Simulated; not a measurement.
# Stack of 1T-TiSeTe under TaGe2P4, shifted by two thirds of the diagonal in a perpendicular field, part 2 of 4

Wanted: the out-of-plane response of the stack of 1T-TiSeTe under TaGe2P4, shifted by two thirds of the diagonal. A positive field points along +c.

Plane-wave DFT, PBEsol-D3(BJ), built-in PAW.

So far. Step 2 (Relaxing the slab): The lattice constant a goes from 3.612 to 3.521 Å.

### Step 3. Single point, field 0, start network

A sawtooth potential applies the field, turning back in the middle of the vacuum. With the dipole correction the typed value is the field outside the slab. The induced dipole is small, so the SCF threshold is tight.

The cell differs from the one that the last finished run ended in (c 62.379 → 33.441 Å).

Input file input.yaml:

```yaml
crystal:
  lattice:
    - [3.5207346125, 0.0, 0.0]
    - [-1.7603673062, 3.0490456144, 0.0]
    - [0.0, 0.0, 33.4405981725]
  atoms:
    - { symbol: Te, position: [0.6666666667, 0.3333333333, 0.2691339417] }
    - { symbol: Ti, position: [0.0, 0.0, 0.3247497831] }
    - { symbol: Se, position: [0.3333333333, 0.6666666667, 0.3682450461] }
    - { symbol: P, position: [0.6666666667, 0.3333333333, 0.4427062137] }
    - { symbol: Ge, position: [0.0, 0.0, 0.4750298975] }
    - { symbol: P, position: [0.0, 0.0, 0.5438963862] }
    - { symbol: Ta, position: [0.6666666667, 0.3333333333, 0.5866516933] }
    - { symbol: P, position: [0.0, 0.0, 0.6295027712] }
    - { symbol: Ge, position: [0.0, 0.0, 0.6984990818] }
    - { symbol: P, position: [0.6666666667, 0.3333333333, 0.7308660583] }
kpoints:
  mp_grid: { grid: [18, 18, 1] }
  band_path:
    path: [[0, 0, 0], [0.5, 0, 0], [0.33333333, 0.33333333, 0], [0, 0, 0]]
    npoints: 16
hamiltonian:
  xc: pbesol
  dispersion: d3bj
scf:
  occupations: { method: fermi_dirac, width: 0.05 }
  convergence: { dr2_threshold: 1.0e-10 }
efield:
  axis: 3
  dipole_correction: true
  ramp_position: 0.97
  ramp_width: 0.06
  amplitude: 0
output:
  dos: { projected: true, e_range: [-6, 5] }
  bader: true
  write_potential: true
  write_density: true
  volumetric_format: npy
  elf: true
```

The run is started by

```sh
> dft run input.yaml --threads 4 --pin off --max-ram 12288MiB --backend cpu --events-out ev --progress --plain --runs-dir out
```

Numbers of over 12 decimals in the logs are rounded to 6 here.

What it wrote:

```text
[...]
Crystal: 10 atoms, lattice volume = 358.981 Å³
Basis set: ecut = 420 eV, 6945 PW (Γ)
Bands: 63, of which v1, the nominal top of the filled ones, is band 53 counted from 1 (52 counted from 0)
Symmetry: 6 space group operations
[...]
k-points: 37 of 324 (time reversal used)
[...]
SCF iter   1: F=—  HF=-36080.875100 eV  |F-HF|=—  |Δ(HF+E_count)|=         —  Δρ=5.99e-3  dr2=8.63e-1  ethr=1.77e-3  p=-0.038 e·Å  D=-1.90e-2 V/Å  ΔV_dip=0.64 eV  dr2_dipole=1.48e-1  V_vac-E_F(+/−)=5.26/4.62 eV  ⟨swp⟩=8.7  Hψ=10161  notcnv=0  defer=16
efield: sawtooth ramp at fractional position 0.9700 (set: `efield.ramp_position`, or a place that a band, a saddle search or an elastic batch's reference lends), width 0.0600; the density the first Hamiltonian is built on has a dipole p = -0.038 e·Å; the dipole correction subtracts the counter field D = -1.90e-2 V/Å, which shifts the + side's vacuum level by +0.64 eV against the − side's; the planar-averaged density in the ramp window peaks in size at 2.0e-5 e/Å³
[...]
SCF iter   2: F=—  HF=-36080.885367 eV  |F-HF|=—  |Δ(HF+E_count)|=   1.03e-2  Δρ=5.46e-3  dr2=6.83e-1  ethr=8.22e-4  p=-0.019 e·Å  D=-9.46e-3 V/Å  ΔV_dip=0.32 eV  dr2_dipole=3.00e-5  V_vac-E_F(+/−)=5.68/5.36 eV  ⟨swp⟩=2.9  Hψ=3372  notcnv=0  defer=117
[...]
SCF iter  11: F=-36080.831436 eV  HF=-36080.831436 eV  |F-HF|=1.02e-10  |Δ(HF+E_count)|=  1.82e-10  Δρ=1.19e-7  dr2=9.03e-11  ethr=1.00e-12  p=-0.039 e·Å  D=-1.95e-2 V/Å  ΔV_dip=0.65 eV  dr2_dipole=2.39e-12  V_vac-E_F(+/−)=5.46/4.80 eV  ⟨swp⟩=10.5  Hψ=8992  notcnv=0
SCF 1 converged in 11 iterations: F = -36080.831436 eV  dr2 = 9.03e-11
[...]
NSCF: frozen V_eff on 49 k-points
efield: sawtooth ramp at fractional position 0.9700 (kept from the solve that this one continues, or follows in the run), width 0.0600; the density the first Hamiltonian is built on has a dipole p = -0.039 e·Å; the dipole correction subtracts the counter field D = -1.95e-2 V/Å, which shifts the + side's vacuum level by +0.65 eV against the − side's; the planar-averaged density in the ramp window peaks in size at 1.2e-5 e/Å³
[...]
SCF converged after 11 iterations
Free energy (F): -36080.831436 eV
[...]
Internal energy: -36080.804173 eV  (E = F + TS)
E sigma→0 (E₀):  -36080.817805 eV
Entropy (-TS):   -0.027263 eV (-2.726 meV/atom)
Fermi energy:    3.224950 eV
Dipole field:    D = -0.019478 V/Å  (p = -0.038642 e·Å, saw-weighted, corrected)
Work function:   Φ+ = 5.4561 eV   Φ− = 4.8047 eV
Levels:          The Fermi level and band energies are counted from a zero that moves with the ramp; work functions are not
[...]
--- Band table (eV; the first three rows and the last of 37) ---
  k-point 0: bands = [... 49 lower, 2.9442, 3.6010, 3.7434, 3.7434, 4.4561, 4.4561, 4.5841, 5.9434, ... 6 higher]
  k-point 1: bands = [... 49 lower, 2.8638, 3.5191, 3.6181, 3.6361, 4.1494, 4.5622, 4.8407, 6.1269, ... 6 higher]
  k-point 2: bands = [... 49 lower, 2.7396, 2.8837, 3.3730, 3.6208, 3.9631, 4.7406, 4.8958, 6.0164, ... 6 higher]
  k-point 36: bands = [... 49 lower, 1.0611, 1.6235, 2.3927, 4.0945, 4.4327, 4.5066, 4.6426, 4.8264, ... 6 higher]
--- Bader charges: 10 sites ---
  site symbol  charge [e]  shift [e]
     0     Te     -0.5929     0.0013
     1     Ti      1.3948     0.0012
     2     Se     -0.8089     0.0002
     3      P     -0.4425     0.0019
     4     Ge      0.6167     0.0029
     5      P     -0.8811     0.0048
     6     Ta      1.4315     0.0075
     7      P     -0.8878     0.0047
     8     Ge      0.6256     0.0030
     9      P     -0.4553     0.0020
  estimated error of the sums over rays = 8.0e-4 e
```

The job ended after 54 s (4 threads of Intel Xeon Platinum 8488C (Sapphire Rapids), shared host; peak memory 1.6 GiB).

In the SCF lines HF is the Harris–Foulkes energy and dr2 the Hartree energy of the density residual, in eV; the loop may stop once dr2 is under the threshold and the program's other checks hold. Hψ counts applications of the Hamiltonian.

This step gave:

```yaml
energy_at_zero_smearing: -36080.8178 eV
work_function_upper_face: 5.456 eV
work_function_lower_face: 4.805 eV
dipole_along_the_normal: -0.03864 e·Å
step_between_the_vacuum_levels: 0.6513 eV
```

Running mean over a fixed 2.5 Å (it still follows the layers) of the planar mean; the ramp of the sawtooth is left out. The electron's electrostatic potential energy less the Fermi level by z:

z (Å), electron's electrostatic potential energy less the Fermi level (eV) and a bar from the least value:
```
        4       4.80 #############################
        5       4.80 #############################
        6       4.74 #############################
        7       3.64 ##########################
        8       1.19 ######################
        9      -1.95 ###############
       10      -4.59 ##########
       11      -6.15 #######
       12      -4.86 #########
       13      -1.31 #################
       14      -3.29 #############
       15      -7.06 #####
       16      -5.98 #######
       17      -3.58 ############
       18      -4.69 ##########
       19      -9.54 
       20      -9.61 
       21      -5.92 #######
       22      -3.50 ############
       23      -4.72 ##########
       24      -7.44 ####
       25      -2.98 #############
       26       3.21 ##########################
       27       5.32 ##############################
       28       5.45 ##############################
       29       5.46 ##############################
       30       5.46 ##############################
```

The density of states has structure finer than the step of the table below, so its rows give means over 0.2 eV, whole bins alone (the curve runs from -6 to 1.99 eV). Peaks (eV: height): -4.51: 11.1, -2.28: 11.2, -2.09: 13.8, -1.70: 12.5, -1.12: 11.2, 1.47: 12.8, 1.72: 17.8.

The density of states by energy, zero at the Fermi level; means over each step:

| energy (eV) | density of states (states/eV a cell) |
| --- | --- |
| -5.8 | 0.642 |
| -5.6 | 2.49 |
| -5.4 | 1.68 |
| -5.2 | 3.71 |
| -5.0 | 4.79 |
| -4.8 | 5.12 |
| -4.6 | 6.62 |
| -4.4 | 6.94 |
| -4.2 | 5.47 |
| -4.0 | 4.91 |
| -3.8 | 4.18 |
| -3.6 | 6.14 |
| -3.4 | 6.40 |
| -3.2 | 5.71 |
| -3.0 | 5.73 |
| -2.8 | 6.10 |
| -2.6 | 7.10 |
| -2.4 | 8.43 |
| -2.2 | 10.9 |
| -2.0 | 9.21 |
| -1.8 | 7.91 |
| -1.6 | 8.47 |
| -1.4 | 8.02 |
| -1.2 | 7.49 |
| -1.0 | 7.53 |
| -0.8 | 4.97 |
| -0.6 | 3.22 |
| -0.4 | 3.13 |
| -0.2 | 3.32 |
| 0.0 | 3.78 |
| 0.2 | 3.23 |
| 0.4 | 3.48 |
| 0.6 | 3.48 |
| 0.8 | 1.89 |
| 1.0 | 0.839 |
| 1.2 | 2.19 |
| 1.4 | 7.82 |
| 1.6 | 7.41 |
| 1.8 | 8.33 |

Projected DOS per atom over height of the atomic layer and energy from the Fermi level. Layers: Te Ti Se P Ge P Ta P Ge P from below.

Ten even steps from '0' (0.00 states/eV) to '9' (4.18 states/eV), each cell a mean:
```
1800001011
1900000000
0200000000
0300000000
0300001000
0200003000
0100002000
1101011101
1102022202
2112022202
2111022203
4332111112
2231011111
1121111101
1121111111
1021111101
1010011100
2121011211
1021011100
0011110000
0010000000
0000000000
```
Columns: height of the atomic layer (Å) from 9 to 24.4 (not evenly spaced); rows upwards: energy from the Fermi level (eV) from -5.96 to 1.96.

The electronic bands at the labelled points (eV, zero at the Fermi level):

```
  point  band 49  band 50  band 51  band 52  band 53  band 54  band 55  band 56
      Γ    -0.28    -0.28     0.38     0.52     0.52     1.23     1.23     1.36
halfway    -1.29    -1.20    -0.90    -0.37    -0.08     0.25     1.42     1.65
      M    -1.74    -1.52    -0.74    -0.62    -0.42    -0.19     1.51     1.66
halfway    -2.06    -1.97    -1.54    -1.09     0.14     0.67     1.50     1.66
      K    -2.49    -2.16    -1.60    -0.83     0.87     1.21     1.28     1.42
halfway    -1.38    -1.21    -1.11    -0.90    -0.09     0.57     1.25     1.82
      Γ    -0.28    -0.28     0.38     0.52     0.52     1.23     1.23     1.36
```

Valence density in the ca plane at fractional y = 1.000, with atoms of Ti and Ge and P within 0.2 Å of it. It is the smooth field of the valence electrons, not physical close to the nuclei.

Ten steps, logarithmic in the rise over the least value, from '0' (0 e/Å³) to '9' (37 e/Å³), each cell a mean:
```
66310000000137852121112111211121258731000000
43110000000113321111221111222111123211000000
11111100000111110001111111111100011111000000
00111100001111000000001111100000000111100000
00111110001111000000001111100000000111100000
00111100001111100000111111111000001111100000
21111000000112111011121111121110112111000000
55210000000125531112122111221211145421000000
76410000000138962221012111210122279831000000
```
Columns run along c (16.0 Å, from fractional 0.33 to 0.80 of the cell), rows up along a (3.5 Å). Atoms in or near the plane, at fractional coordinates: Ge at (0.48, 0.00), P at (0.54, 0.00), P at (0.63, 0.00), Ge at (0.70, 0.00).

ELF in the ca plane at fractional y = 1.000, with atoms of Ti and Ge and P within 0.2 Å of it. It is the smooth field of the valence electrons, not physical close to the nuclei.

Ten even steps from '0' (0.00) to '9' (0.85), each cell a mean:
```
00000000000001222156363111000023300258940275
00000000000123455225642343100235533457888995
00000000012466667631114776411467765433579963
00000000024787666753257888523677764211134421
00000000125787656763358888523677764200123211
00000000013677666741136887512577775322367642
00000000001245666422322565211356654445789984
00000000000012343147672122100124421358964686
00000000000001121154154011000023200159920055
```
Columns run along c (16.0 Å, from fractional 0.11 to 0.59 of the cell), rows up along a (3.5 Å). Atoms in or near the plane, at fractional coordinates: Ti at (0.32, 0.00), Ge at (0.48, 0.00), P at (0.54, 0.00).

Electrostatic potential energy in the ca plane at fractional y = 1.000, with atoms of Ti and Ge and P within 0.2 Å of it. With pseudopotentials it is smooth inside the atoms' cores, unlike the true potential.

Ten even steps from '0' (-51 eV) to '9' (8 eV), each cell a mean:
```
99999998422358999999974223684000689830016852
99999998744579999999986446887535889874368875
99998889888889999999988888999888888888899998
99987788999998889999888999999999877889999999
99987678999998889999888999999999876789999999
99988789998998899999888899999999887889999999
99999998866789999999987667998777888887789987
99999998533368999999975334786102789851037863
99999997422258999999973113673000589720016742
```
Columns run along c (16.0 Å, from fractional 0.22 to 0.70 of the cell; values clipped at the 3rd and 97th percentile), rows up along a (3.5 Å). Atoms in or near the plane, at fractional coordinates: Ti at (0.32, 0.00), Ge at (0.48, 0.00), P at (0.54, 0.00), P at (0.63, 0.00).

The work function of the upper face is 5.46 eV.

### Step 4. Atoms held, field 0.03 V/Å

input.yaml, as its differences from that of step 3:

```diff
@@ -32,6 +32,4 @@
   ramp_width: 0.06
-  amplitude: 0
+  amplitude: 0.03
 output:
-  dos: { projected: true, e_range: [-6, 5] }
-  bader: true
   write_potential: true
@@ -39,2 +37 @@
   volumetric_format: npy
-  elf: true
```

What it wrote:

```text
[...]
Crystal: 10 atoms, lattice volume = 358.981 Å³
Basis set: ecut = 420 eV, 6945 PW (Γ)
Bands: 63, of which v1, the nominal top of the filled ones, is band 53 counted from 1 (52 counted from 0)
Symmetry: 6 space group operations
[...]
k-points: 37 of 324 (time reversal used)
[...]
k-point 0: bands = [... 49 lower, 2.9453, 3.6001, 3.7400, 3.7400, 4.4519, 4.4519, 4.5813, 5.9418, ... 6 higher]
  k-point 1: bands = [... 49 lower, 2.8647, 3.5157, 3.6146, 3.6350, 4.1460, 4.5582, 4.8372, 6.1249, ... 6 higher]
  k-point 2: bands = [... 49 lower, 2.7385, 2.8799, 3.3693, 3.6197, 3.9600, 4.7367, 4.8919, 6.0169, ... 6 higher]
  k-point 36: bands = [... 49 lower, 1.0551, 1.6241, 2.3934, 4.0925, 4.4285, 4.5033, 4.6386, 4.8260, ... 6 higher]
[key lines of the parts left out:]
SCF converged after 14 iterations
Free energy (F): -36080.830751 eV
Fermi energy:    3.222659 eV
Dipole field:    D = -0.003548 V/Å  (p = -0.007040 e·Å, saw-weighted, corrected)
```

Wall time 35 s (4 threads); peak memory 1.5 GiB; 2.2 min of CPU time.

The dipole is -0.00704 e·Å, 0.0316 e·Å from its value without field.

### Step 5. Atoms held, field -0.03 V/Å

input.yaml, as its differences from that of step 4:

```diff
@@ -32,3 +32,3 @@
   ramp_width: 0.06
-  amplitude: 0.03
+  amplitude: -0.03
 output:
```

What it wrote:

```text
[...]
Crystal: 10 atoms, lattice volume = 358.981 Å³
Basis set: ecut = 420 eV, 6945 PW (Γ)
Bands: 63, of which v1, the nominal top of the filled ones, is band 53 counted from 1 (52 counted from 0)
Symmetry: 6 space group operations
[...]
k-points: 37 of 324 (time reversal used)
[...]
k-point 0: bands = [... 49 lower, 2.9432, 3.6019, 3.7467, 3.7467, 4.4602, 4.4602, 4.5868, 5.9450, ... 6 higher]
  k-point 1: bands = [... 49 lower, 2.8630, 3.5225, 3.6216, 3.6372, 4.1527, 4.5662, 4.8442, 6.1288, ... 6 higher]
  k-point 2: bands = [... 49 lower, 2.7407, 2.8875, 3.3767, 3.6219, 3.9662, 4.7445, 4.8996, 6.0157, ... 6 higher]
  k-point 36: bands = [... 49 lower, 1.0670, 1.6228, 2.3920, 4.0964, 4.4368, 4.5098, 4.6465, 4.8269, ... 6 higher]
[key lines of the parts left out:]
SCF converged after 14 iterations
Free energy (F): -36080.833069 eV
Fermi energy:    3.227186 eV
Dipole field:    D = -0.035409 V/Å  (p = -0.070247 e·Å, saw-weighted, corrected)
```

Run time: 33 s. Hardware: 4 threads; peak memory 1.5 GiB; 2.1 min of CPU time.

The dipole is -0.0702 e·Å, -0.0316 e·Å from its value without field.

### Step 6. Atoms held, field 0.15 V/Å

input.yaml, as its differences from that of step 5:

```diff
@@ -30,5 +30,5 @@
   dipole_correction: true
-  ramp_position: 0.97
-  ramp_width: 0.06
-  amplitude: -0.03
+  ramp_position: 0.9632
+  ramp_width: 0.0643
+  amplitude: 0.15
 output:
```

What it wrote:

```text
[...]
Crystal: 10 atoms, lattice volume = 358.981 Å³
Basis set: ecut = 420 eV, 6945 PW (Γ)
Bands: 63, of which v1, the nominal top of the filled ones, is band 53 counted from 1 (52 counted from 0)
Symmetry: 6 space group operations
[...]
k-points: 37 of 324 (time reversal used)
[...]
k-point 0: bands = [... 49 lower, 2.9633, 3.6097, 3.7399, 3.7399, 4.4485, 4.4485, 4.5836, 5.9483, ... 6 higher]
  k-point 1: bands = [... 49 lower, 2.8819, 3.5153, 3.6139, 3.6438, 4.1459, 4.5553, 4.8366, 6.1301, ... 6 higher]
  k-point 2: bands = [... 49 lower, 2.7473, 2.8781, 3.3679, 3.6286, 3.9611, 4.7343, 4.8896, 6.0305, ... 6 higher]
  k-point 36: bands = [... 49 lower, 1.0447, 1.6400, 2.4097, 4.0980, 4.4254, 4.5034, 4.6361, 4.8374, ... 6 higher]
[key lines of the parts left out:]
SCF converged after 14 iterations
Free energy (F): -36080.837493 eV
Fermi energy:    3.226892 eV
Dipole field:    D = 0.060190 V/Å  (p = 0.119408 e·Å, saw-weighted, corrected)
```

It took 31 s on 4 threads; peak memory 1.5 GiB.

The dipole is 0.119 e·Å, 0.158 e·Å from its value without field.

### Step 7. Atoms held, field 0.25 V/Å

input.yaml, as its differences from that of step 6:

```diff
@@ -32,3 +32,3 @@
   ramp_width: 0.0643
-  amplitude: 0.15
+  amplitude: 0.25
 output:
```

What it wrote:

```text
[...]
Crystal: 10 atoms, lattice volume = 358.981 Å³
Basis set: ecut = 420 eV, 6945 PW (Γ)
Bands: 63, of which v1, the nominal top of the filled ones, is band 53 counted from 1 (52 counted from 0)
Symmetry: 6 space group operations
[...]
k-points: 37 of 324 (time reversal used)
[...]
k-point 0: bands = [... 49 lower, 2.9736, 3.6128, 3.7349, 3.7349, 4.4407, 4.4407, 4.5804, 5.9483, ... 6 higher]
  k-point 1: bands = [... 49 lower, 2.8917, 3.5099, 3.6084, 3.6463, 4.1409, 4.5479, 4.8311, 6.1290, ... 6 higher]
  k-point 2: bands = [... 49 lower, 2.7493, 2.8717, 3.3617, 3.6309, 3.9569, 4.7273, 4.8827, 6.0346, ... 6 higher]
  k-point 36: bands = [... 49 lower, 1.0312, 1.6480, 2.4186, 4.0975, 4.4177, 4.4985, 4.6290, 4.8417, ... 6 higher]
[key lines of the parts left out:]
SCF converged after 14 iterations
Free energy (F): -36080.854704 eV
Fermi energy:    3.225361 eV
Dipole field:    D = 0.113323 V/Å  (p = 0.224816 e·Å, saw-weighted, corrected)
```

The job ended after 32 s (4 threads; peak memory 1.5 GiB).

The dipole is 0.225 e·Å, 0.263 e·Å from its value without field.

### Step 8. Atoms held, field -0.25 V/Å

input.yaml, as its differences from that of step 7:

```diff
@@ -32,4 +32,6 @@
   ramp_width: 0.0643
-  amplitude: 0.25
+  amplitude: -0.25
 output:
+  dos: { projected: true, e_range: [-6, 5] }
+  bader: true
   write_potential: true
@@ -37 +39,2 @@
   volumetric_format: npy
+  elf: true
```

What it wrote:

```text
[...]
Crystal: 10 atoms, lattice volume = 358.981 Å³
Basis set: ecut = 420 eV, 6945 PW (Γ)
Bands: 63, of which v1, the nominal top of the filled ones, is band 53 counted from 1 (52 counted from 0)
Symmetry: 6 space group operations
[...]
k-points: 37 of 324 (time reversal used)
[...]
--- Bader charges: 10 sites ---
  site symbol  charge [e]  shift [e]
     0     Te     -0.5792     0.0013
     1     Ti      1.3952     0.0012
     2     Se     -0.8090     0.0002
     3      P     -0.4417     0.0019
     4     Ge      0.6166     0.0029
     5      P     -0.8814     0.0048
     6     Ta      1.4303     0.0075
     7      P     -0.8866     0.0047
     8     Ge      0.6269     0.0029
     9      P     -0.4711     0.0020
  estimated error of the sums over rays = 8.0e-4 e
[key lines of the parts left out:]
SCF converged after 14 iterations
Free energy (F): -36080.874014 eV
Fermi energy:    3.226662 eV
Dipole field:    D = -0.152220 V/Å  (p = -0.301983 e·Å, saw-weighted, corrected)
```

Wall time 57 s (4 threads); peak memory 1.6 GiB.

The dipole is -0.302 e·Å, -0.263 e·Å from its value without field.

(Continued in part 3 of 4.)

[Logs are printed without paths, hosts, clocks, repeated set-up lines and the standing remarks that a program may print on its own settings, such as how far it seeks lower states.]

[Hosts, paths, dates, database ids (printed as entryN), source tags and the programs' standing remarks are cut or masked in the printed files.]

[Maps of the electrostatic potential energy from the program leave out the sawtooth potential of an applied field or a dipole correction, so their vacuum need not be flat; planar profiles and work functions include it.]

[The density of states shown here was stored with 400 of the rows of the run's finer table, so its peaks can read low, often by over a quarter, or be missed, and its means over a window can be off by a tenth or more.]
